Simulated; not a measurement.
## HfS2 monolayer (1T): modes against biaxial strain in the plane of the sheet

Wanted: the shifts of the zone-centre modes of HfS2 monolayer (1T) with strain.

Program: an electronic-structure code. Level of theory: DFT PBE, scalar-relativistic, plane waves, PAW; PAW set soft_1. Results are calculated unless marked as measured.

This is a report of a sequence of runs, with most program output left out.

### 1. The structure

The cell holds 3 atoms: 1 Hf and 2 S. Its edges and angles: a = 3.590 Å, b = 3.590 Å, c = 29.504 Å, α = 90.0°, β = 90.0°, γ = 120.0°. Vacuum lies along c. The height across the vacuum is the one that the program set for its solve, not the one typed.

### 2. Relaxation

The cell and atoms are relaxed, since residual forces and stress would shift the frequencies. The program lengthens the typed cell of 20.0 Å along the normal to 29.5 Å, as its cut-off of the electrostatics needs, and moves no atom.

File input.yaml:

```yaml
crystal:
  lattice:
    - [3.59, 0.0, 0.0]
    - [-1.795, 3.10903, 0.0]
    - [0.0, 0.0, 20.0]
  atoms:
    - { symbol: Hf, position: [0.0, 0.0, 0.5] }
    - { symbol: S, position: [0.333333, 0.666667, 0.5713] }
    - { symbol: S, position: [0.666667, 0.333333, 0.4287] }
  periodic: [true, true, false]
kpoints:
  mp_grid: { grid: [9, 9, 1] }
hamiltonian:
  xc: pbe
  pseudopotentials: { kind: paw, paw: { folder: soft_1 } }
scf:
  occupations: { method: gaussian, width: 0.02 }
output:
  forces: true
  stress: true
  eigenvalues: true
relax:
  adjacent_minimum: "off"
  f_tol: 0.005
  max_steps: 80
  cell: { stress_2d_tol: 0.02 }
```

Command:

```console
$ dft run input.yaml --threads 4 --pin off --max-ram 16384MiB --backend cpu --events-out ev --progress --plain --runs-dir out
```

Wall time 7.9 s (4 threads of Arm Neoverse V2, shared host); peak memory 0.66 GiB; 29 s of CPU time.

The steps of the relaxation:

| step | energy less that of the first step (eV) | largest force component (eV/Å) | volume (Å³) |
| --- | --- | --- | --- |
| 1 | 0.0000 | 0.6066 | 329.31 |
| 2 | -0.0311 | 0.4366 | 337.93 |
| 3 | -0.0485 | 0.0087 | 341.60 |
| 4 | -0.0486 | 0.0006 | 340.85 |
| 5* | -0.0492 | 0.0011 | 340.85 |

Relaxation steps marked * repeat the geometry before them on a plane-wave basis chosen anew for their cell, so energy and pressure can jump there.

Forces are held to the 12 operations that the run works with; a distortion that breaks them can't arise in this run.

| cell as run | before | after | change |
| --- | --- | --- | --- |
| a (Å) | 3.590 | 3.652 | +1.7 % |
| b (Å) | 3.590 | 3.652 | +1.7 % |

The atoms that moved most (Å, along periodic axes as changes of fractional coordinates times the final cell, across vacuum about the mean position):

| atom | dx | dy | dz | length |
| --- | --- | --- | --- | --- |
| S3 | 0.000 | 0.000 | -0.020 | 0.020 |
| S2 | 0.000 | 0.000 | 0.020 | 0.020 |

The relaxed structure:

```
Hf S
1.0
     3.65240    0.00000    0.00000
    -1.82620    3.16307    0.00000
     0.00000    0.00000   29.50400
Hf S
1 2
Direct
  0.00000 0.00000 0.33894
  0.33333 0.66667 0.38796
  0.66667 0.33333 0.28992
```

This step gave:

```
gap on the k-mesh : 1.328 eV
area per atom     : 3.851 Å²
```

The relaxation ends with a largest force component of 0.0011 eV/Å.

### 3. Tight relaxation

Phonons need small forces and stress, so the relaxation is finished with tight tolerances on 9×9×1 k points.

File input.yaml:

```yaml
crystal:
  lattice:
    - [3.6523977563, 0.0, 0.0]
    - [-1.8261988781, 3.1630692417, 0.0]
    - [0.0, 0.0, 29.504]
  atoms:
    - { symbol: Hf, position: [0.0, 0.0, 0.3389370933] }
    - { symbol: S, position: [0.3333333333, 0.6666666667, 0.3879551057] }
    - { symbol: S, position: [0.6666666667, 0.3333333333, 0.2899190809] }
  periodic: [true, true, false]
kpoints:
  mp_grid: { grid: [9, 9, 1] }
hamiltonian:
  xc: pbe
  pseudopotentials: { kind: paw, paw: { folder: soft_1 } }
scf:
  occupations: { method: fixed }
output:
  forces: true
  stress: true
  eigenvalues: true
  write_density: true
  write_potential: true
  elf: true
  volumetric_format: npy
relax:
  adjacent_minimum: "off"
  f_tol: 0.001
  max_steps: 60
  cell: { stress_2d_tol: 0.002 }
```

Wall time 6 s (4 threads); peak memory 0.66 GiB; 22 s of CPU time.

Little changed from the start: no atom moved by 0.005 Å and no cell edge by 0.1 %.

Numbers from this step:

```
gap on the k-mesh : 1.326 eV
area per atom     : 3.85 Å²
```

Valence density in the ac plane at fractional y = 0.000, with atoms of Hf within 0.2 Å of it. It is the smooth field of the valence electrons, not physical close to the nuclei.

Ten steps, logarithmic in the rise over the least value, from '_' (0 e/Å³) to '@' (26 e/Å³), each cell a mean:
```
____________________________
____________________________
____________________________
____________________________
____________________________
____________________________
____________________________
____________________________
____________________________
____________________________
____________________________
____________________________
____________________________
____________________________
________..............______
@@%%**--............::==##@@
**++--::..............::==**
__________........__________
____________________________
____________________________
____________________________
____________________________
____________________________
____________________________
```
Columns run along a (3.7 Å), rows up along c (29.5 Å). Atoms in or near the plane, at fractional coordinates: Hf at (0.00, 0.34).

Electrostatic potential energy in the ac plane at fractional y = 0.000, with atoms of Hf within 0.2 Å of it. With pseudopotentials it is smooth inside the atoms' cores, unlike the true potential.

Values in eV, 24 rows by 14 columns, each cell a mean:
```
  0   0   0   0   0   0   0   0   0   0   0   0   0   0
  0   0   0   0   0   0   0   0   0   0   0   0   0   0
  0   0   0   0   0   0   0   0   0   0   0   0   0   0
  0   0   0   0   0   0   0   0   0   0   0   0   0   0
  0   0   0   0   0   0   0   0   0   0   0   0   0   0
  0   0   0   0   0   0   0   0   0   0   0   0   0   0
  0   0   0   0   0   0   0   0   0   0   0   0   0   0
  0   0   0   0   0   0   0   0   0   0   0   0   0   0
  0   0   0   0   0   0   0   0   0   0   0   0   0   0
  0   0   0   0   0   0   0   0   0   0   0   0   0   0
  0   0   0   0   0   0   0   0   0   0   0   0   0   0
  0   0   0   0   0   0   0   0   0   0   0   0   0   0
  0   0   0   0   0   0   0   0   0   0   0   0   0   0
  0   0   0   0  -1  -1  -1  -1  -1  -1   0   0   0   0
 -7  -7  -5  -4  -4  -5  -6  -6  -6  -5  -4  -5  -6  -7
-20 -20 -20 -18 -14  -8  -5  -5  -6  -9 -15 -19 -20 -20
-17 -16 -15 -13  -9  -7  -6  -6  -6  -7 -10 -14 -16 -17
 -2  -2  -2  -2  -2  -3  -4  -4  -3  -3  -2  -2  -2  -2
  0   0   0   0   0   0   0   0   0   0   0   0   0   0
  0   0   0   0   0   0   0   0   0   0   0   0   0   0
  0   0   0   0   0   0   0   0   0   0   0   0   0   0
  0   0   0   0   0   0   0   0   0   0   0   0   0   0
  0   0   0   0   0   0   0   0   0   0   0   0   0   0
  0   0   0   0   0   0   0   0   0   0   0   0   0   0
```
Columns run along a (3.7 Å; values clipped at the 3rd and 97th percentile), rows up along c (29.5 Å). Atoms in or near the plane, at fractional coordinates: Hf at (0.00, 0.34).

ELF in the ac plane at fractional y = 0.000, with atoms of Hf within 0.2 Å of it. It is the smooth field of the valence electrons, not physical close to the nuclei.

Ten even steps from '_' (0.00) to '@' (0.77), each cell a mean:
```
____________________________
____________________________
____________________________
____________________________
____________________________
____________________________
____________________________
____________________________
____________________________
____________________________
____________________________
____________________________
____________________________
______..::==++++==--::______
__....==##@@@@@@@@%%##--..__
@@@@%%==::--==++==::::++%%@@
++++==--==**%%%%##**==--==++
____..--**%%%%@@%%##++--..__
__________..::::....________
____________________________
____________________________
____________________________
____________________________
____________________________
```
Columns run along a (3.7 Å), rows up along c (29.5 Å). Atoms in or near the plane, at fractional coordinates: Hf at (0.00, 0.34).

The largest force component left is 0.43 meV/Å, within the tolerances set.

### 4. Zone-centre response at rest

Phonons follow from the second derivative of the energy, found here by linear response.

The modes at rest are the reference of the series.

input.yaml, the sections that differ from step 3:

```yaml
crystal:
  lattice:
    - [3.6519282786, 0.0, 0.0]
    - [-1.8259641393, 3.1626626621, 0.0]
    - [0.0, 0.0, 29.504]
  atoms:
    - { symbol: Hf, position: [0.0, 0.0, 0.3389370933] }
    - { symbol: S, position: [0.3333333333, 0.6666666667, 0.3879577897] }
    - { symbol: S, position: [0.6666666667, 0.3333333333, 0.2899163969] }
  periodic: [true, true, false]
output:
  eigenvalues: true
phonons:
  method: dfpt
# kpoints, hamiltonian, scf: as in step 3
# relax: removed
```

Wall time 35 s (4 threads); peak memory 1.1 GiB; 2.2 min of CPU time.

Numbers from this step:

- sum-rule residual before enforcement: 1.55e-4 eV/Å²
- point group: -3m
- highest optical mode at the zone centre (no LO-TO term): 314.2 cm⁻¹
- lowest optical zone-centre mode: 141.4 cm⁻¹

Without the LO-TO term. Patterns of degenerate modes are one choice out of their space. Modes at Γ, with each element's share of the kinetic energy:

| mode | frequency (cm⁻¹) | symmetry | Hf % | S % |
| --- | --- | --- | --- | --- |
| 1 | 0.0 | acoustic | 74 | 26 |
| 2 | 0.0 | acoustic | 74 | 26 |
| 3 | 0.0 | acoustic | 74 | 26 |
| 4 | 141.4 | Eu | 26 | 74 |
| 5 | 141.4 | Eu | 26 | 74 |
| 6 | 250.0 | Eg | 0 | 100 |
| 7 | 250.0 | Eg | 0 | 100 |
| 8 | 313.2 | A2u | 26 | 74 |
| 9 | 314.2 | A1g | 0 | 100 |

Displacements in mode 4 (141.4 cm⁻¹), the largest set to 1:
```
Hf1  0.00 -0.36  0.00
S2   0.00  1.00  0.00
S3   0.00  1.00  0.00
```

Displacements in mode 6 (250.0 cm⁻¹), the largest set to 1:
```
Hf1  0.00  0.00  0.00
S2   0.00 -1.00  0.00
S3   0.00  1.00  0.00
```

Before it was imposed, the acoustic sum rule was missed by 1.6e-4 eV/Å². Small misses are needed for a sound result but don't prove that mesh and cutoff are converged. The lowest optical mode is real, 141 cm⁻¹.

### 5. A member of the series: biaxial strain of +5 % in the plane of the sheet

The cell takes a biaxial strain of +5 % in the plane of the sheet. The cell is held, and the atoms relax in it.

File input.yaml:

```yaml
crystal:
  lattice:
    - [3.8345246925, 0.0, 0.0]
    - [-1.9172623463, 3.3207957952, 0.0]
    - [0.0, 0.0, 29.504]
  atoms:
    - { symbol: Hf, position: [0.0, 0.0, 0.3389370933] }
    - { symbol: S, position: [0.3333333333, 0.6666666667, 0.3856289049] }
    - { symbol: S, position: [0.6666666667, 0.3333333333, 0.2922452817] }
  periodic: [true, true, false]
kpoints:
  mp_grid: { grid: [9, 9, 1] }
hamiltonian:
  xc: pbe
  pseudopotentials: { kind: paw, paw: { folder: soft_1 } }
scf:
  occupations: { method: gaussian, width: 0.02 }
output:
  forces: true
  stress: true
  eigenvalues: true
relax:
  adjacent_minimum: "off"
  f_tol: 0.001
  max_steps: 60
```

Run time: 6.4 s. Hardware: 4 threads; peak memory 0.66 GiB.

The steps of the relaxation:

| step | energy less that of the first step (eV) | largest force component (eV/Å) |
| --- | --- | --- |
| 1 | 0.0000 | 0.1726 |
| 2 | 0.0041 | 0.2658 |
| 3 | -0.0031 | 0.0050 |
| 4 | -0.0031 | 0.0000 |

Relaxation step 2 was tried and not accepted.

The run keeps the 12 symmetry operations that it works with, so distortions that break them were not tested.

The atoms that moved most (Å):

| atom | dx | dy | dz | length |
| --- | --- | --- | --- | --- |
| S3 | 0.000 | 0.000 | 0.018 | 0.018 |
| S2 | 0.000 | 0.000 | -0.018 | 0.018 |

Final coordinates:

```cif
data_structure
_symmetry_space_group_name_H-M 'P 1'
_symmetry_Int_Tables_number 1
_cell_length_a 3.8345
_cell_length_b 3.8345
_cell_length_c 29.5040
_cell_angle_alpha 90.000
_cell_angle_beta 90.000
_cell_angle_gamma 120.000
_cell_volume 375.69
loop_
_atom_site_label
_atom_site_type_symbol
_atom_site_fract_x
_atom_site_fract_y
_atom_site_fract_z
_atom_site_occupancy
Hf1 Hf 0.00000 0.00000 0.33894 1
S2 S 0.33333 0.66667 0.38502 1
S3 S 0.66667 0.33333 0.29286 1
```

Numbers from this step:

```
gap on the k-mesh : 1.815 eV
area per atom     : 4.245 Å²
```

The largest force component left is 0.037 meV/Å.

### 6. Zone-centre modes of the member: biaxial strain of +5 % in the plane of the sheet

The zone-centre modes follow for biaxial strain of +5 % in the plane of the sheet.

input.yaml, the sections that differ from step 5:

```yaml
crystal:
  lattice:
    - [3.8345246925, 0.0, 0.0]
    - [-1.9172623463, 3.3207957952, 0.0]
    - [0.0, 0.0, 29.504]
  atoms:
    - { symbol: Hf, position: [0.0, 0.0, 0.3389370933] }
    - { symbol: S, position: [0.3333333333, 0.6666666667, 0.385016602] }
    - { symbol: S, position: [0.6666666667, 0.3333333333, 0.2928575846] }
  periodic: [true, true, false]
scf:
  occupations: { method: fixed }
output:
  eigenvalues: true
phonons:
  method: dfpt
# kpoints, hamiltonian: as in step 5
# relax: removed
```

Elapsed: 48 s, on 4 threads; peak memory 1.2 GiB; 3 min of CPU time.

Numbers from this step:

* sum-rule residual before enforcement: 1.60e-4 eV/Å²
* highest optical mode at the zone centre (no LO-TO term): 285.6 cm⁻¹
* lowest optical zone-centre mode: 119.9 cm⁻¹

Without the LO-TO term. Patterns of degenerate modes are one choice out of their space. The modes at Γ (shares of kinetic energy by element, %):

| mode | frequency (cm⁻¹) | symmetry | Hf % | S % |
| --- | --- | --- | --- | --- |
| 1 | 0.0 | acoustic | 74 | 26 |
| 2 | 0.0 | acoustic | 74 | 26 |
| 3 | 0.0 | acoustic | 74 | 26 |
| 4 | 119.9 | Eu | 26 | 74 |
| 5 | 119.9 | Eu | 26 | 74 |
| 6 | 245.7 | Eg | 0 | 100 |
| 7 | 245.7 | Eg | 0 | 100 |
| 8 | 279.2 | A2u | 26 | 74 |
| 9 | 285.6 | A1g | 0 | 100 |

The lowest optical mode is real, 120 cm⁻¹, and the highest lies at 285.6 cm⁻¹.

Between step 4 and this run (strain 5 %) the value for the highest optical mode at the zone centre (no LO-TO term) moves from 314 cm⁻¹ to 286 cm⁻¹ (-9 %).

### 7. Relaxation of a member: biaxial strain of -3 % in the plane of the sheet

The cell takes a biaxial strain of -3 % in the plane of the sheet. The cell is held, and the atoms relax in it.

File input.yaml:

```yaml
crystal:
  lattice:
    - [3.5423704303, 0.0, 0.0]
    - [-1.7711852151, 3.0677827822, 0.0]
    - [0.0, 0.0, 29.504]
  atoms:
    - { symbol: Hf, position: [0.0, 0.0, 0.3389370933] }
    - { symbol: S, position: [0.3333333333, 0.6666666667, 0.3890632083] }
    - { symbol: S, position: [0.6666666667, 0.3333333333, 0.2888109783] }
  periodic: [true, true, false]
kpoints:
  mp_grid: { grid: [9, 9, 1] }
hamiltonian:
  xc: pbe
  pseudopotentials: { kind: paw, paw: { folder: soft_1 } }
scf:
  occupations: { method: gaussian, width: 0.02 }
output:
  forces: true
  stress: true
  eigenvalues: true
relax:
  adjacent_minimum: "off"
  f_tol: 0.001
  max_steps: 60
```

It took 6.7 s on 4 threads; peak memory 0.6 GiB; 25 s of CPU time.

The steps of the relaxation:

| step | energy less that of the first step (eV) | largest force component (eV/Å) |
| --- | --- | --- |
| 1 | 0.0000 | 0.2066 |
| 2 | -0.0001 | 0.1996 |
| 3 | -0.0033 | 0.0046 |
| 4 | -0.0033 | 0.0045 |
| 5 | -0.0033 | 0.0000 |

Forces are held to the 12 operations that the run works with; a distortion that breaks them can't arise in this run.

The atoms that moved most (Å):

| atom | dx | dy | dz | length |
| --- | --- | --- | --- | --- |
| S3 | 0.000 | 0.000 | -0.016 | 0.016 |
| S2 | 0.000 | 0.000 | 0.016 | 0.016 |

The relaxed structure:

```xyz
3
Lattice="3.5424 0.0000 0.0000 -1.7712 3.0678 0.0000 0.0000 0.0000 29.5040" Properties=species:S:1:pos:R:3
Hf    0.0000    0.0000   10.0000
S     0.0000    2.0452   11.4948
S     1.7712    1.0226    8.5052
```

This step gave:

```yaml
gap_on_the_k_mesh: 0.9320 eV
area_per_atom: 3.622 Å²
```

The largest force component left is 0.031 meV/Å.

### 8. Modes of this member: biaxial strain of -3 % in the plane of the sheet

The zone-centre modes follow for biaxial strain of -3 % in the plane of the sheet.

input.yaml, the sections that differ from step 7:

```yaml
crystal:
  lattice:
    - [3.5423704303, 0.0, 0.0]
    - [-1.7711852151, 3.0677827822, 0.0]
    - [0.0, 0.0, 29.504]
  atoms:
    - { symbol: Hf, position: [0.0, 0.0, 0.3389370933] }
    - { symbol: S, position: [0.3333333333, 0.6666666667, 0.3896024562] }
    - { symbol: S, position: [0.6666666667, 0.3333333333, 0.2882717304] }
  periodic: [true, true, false]
scf:
  occupations: { method: fixed }
output:
  eigenvalues: true
phonons:
  method: dfpt
# kpoints, hamiltonian: as in step 7
# relax: removed
```

The job ended after 33 s (4 threads; peak memory 1.1 GiB).

This step gave:

```
gap on the k-mesh                                       : 0.9321 eV
sum-rule residual before enforcement                    : 1.22e-4 eV/Å²
highest optical mode at the zone centre (no LO-TO term) : 333.4 cm⁻¹
lowest optical zone-centre mode                         : 145.1 cm⁻¹
```

Without the LO-TO term. Patterns of degenerate modes are one choice out of their space. Modes at Γ, with each element's share of the kinetic energy:

| mode | frequency (cm⁻¹) | symmetry | Hf % | S % |
| --- | --- | --- | --- | --- |
| 1 | 0.0 | acoustic | 74 | 26 |
| 2 | 0.0 | acoustic | 74 | 26 |
| 3 | 0.0 | acoustic | 74 | 26 |
| 4 | 145.1 | Eu | 26 | 74 |
| 5 | 145.1 | Eu | 26 | 74 |
| 6 | 251.3 | Eg | 0 | 100 |
| 7 | 251.3 | Eg | 0 | 100 |
| 8 | 330.4 | A1g | 0 | 100 |
| 9 | 333.4 | A2u | 26 | 74 |

The lowest optical mode is real, 145 cm⁻¹, and the highest lies at 333.4 cm⁻¹.

For the highest optical mode at the zone centre (no LO-TO term), step 4 gave 314 cm⁻¹; this run, with strain -3 %, gives 333 cm⁻¹ (+6 %).

### 9. The series together

The members are set side by side, also those not shown above.

Energies are extrapolated to zero smearing, and E0 is that at rest; the cell is clamped and the atoms are relaxed. State of the crystal along the series:

| strain (%) | E - E0 (meV/atom) | gap on mesh (eV) |
| --- | --- | --- |
| -3 | 21.76 | 0.932 |
| -2 | 9.456 | 1.072 |
| -1 | 2.309 | 1.203 |
| 0 | 0 | 1.326 |
| 1 | 2.217 | 1.441 |
| 2 | 8.684 | 1.548 |
| 3 | 19.13 | 1.648 |
| 4 | 33.29 | 1.741 |
| 5 | 50.94 | 1.815 |

Optical modes are counted from below at rest and tracked from member to member by their patterns, and modes that stay within 0.3 cm⁻¹ of each other stand once; labels, where given, are those at rest; the cell is clamped and the atoms are relaxed. Optical modes along the series:

| strain (%) | optical mode 1 Eu (cm⁻¹) | optical mode 2 Eg (cm⁻¹) | optical mode 3 A2u (cm⁻¹) | optical mode 4 A1g (cm⁻¹) |
| --- | --- | --- | --- | --- |
| -3 | 145.1 | 251.3 | 333.4 | 330.4 |
| -2 | 144.8 | 251 | 326.8 | 325.1 |
| -1 | 143.5 | 250.6 | 320 | 319.7 |
| 0 | 141.4 | 250 | 313.2 | 314.2 |
| 1 | 138.4 | 249.3 | 306.3 | 308.6 |
| 2 | 134.7 | 248.5 | 299.5 | 302.9 |
| 3 | 130.4 | 247.6 | 292.7 | 297.2 |
| 4 | 125.4 | 246.7 | 285.9 | 291.4 |
| 5 | 119.9 | 245.7 | 279.2 | 285.6 |

Value and slope at zero strain of a cubic (a lower polynomial where under five rows exist) through the rows within 2 % of rest. Slopes at rest:

| mode | frequency (cm⁻¹) | shift per percent of strain (cm⁻¹) |
| --- | --- | --- |
| optical mode 1 Eu | 141.4 | -2.59 |
| optical mode 2 Eg | 250 | -0.65 |
| optical mode 3 A2u | 313.2 | -6.83 |
| optical mode 4 A1g | 314.2 | -5.53 |

### 10. Outcome

```yaml
members: 9
highest_optical_mode_at_the_zone_centre_no_lo_to_term_at_rest: 314.2 cm⁻¹
optical_mode_1_eu_shift_per_percent: -2.59 cm⁻¹
optical_mode_2_eg_shift_per_percent: -0.65 cm⁻¹
optical_mode_3_a2u_shift_per_percent: -6.83 cm⁻¹
optical_mode_4_a1g_shift_per_percent: -5.53 cm⁻¹
```

What this shows: Within 2 % of rest optical mode 1 Eu bends away from a straight line, so a single slope holds only near rest. The fastest shift in the table of slopes is -6.8 cm⁻¹ for each percent (optical mode 3 A2u). These are harmonic frequencies at zero temperature: anharmonic shifts, linewidths and thermal expansion are left out. Spin-orbit coupling is left out, which can matter for the heavy elements here. The starting cell was built on a prototype and not taken from a measurement. Only the zone centre was solved, so an instability at another wavevector cannot show here. In a sheet the LO-TO splitting vanishes at the zone centre, so no such term is missing here.

[Logs are printed without paths, hosts, clocks, repeated set-up lines and the standing remarks that a program may print on its own settings, such as how far it seeks lower states.]

[Hosts, paths, dates, database ids (printed as entryN), source tags and the programs' standing remarks are cut or masked in the printed files.]
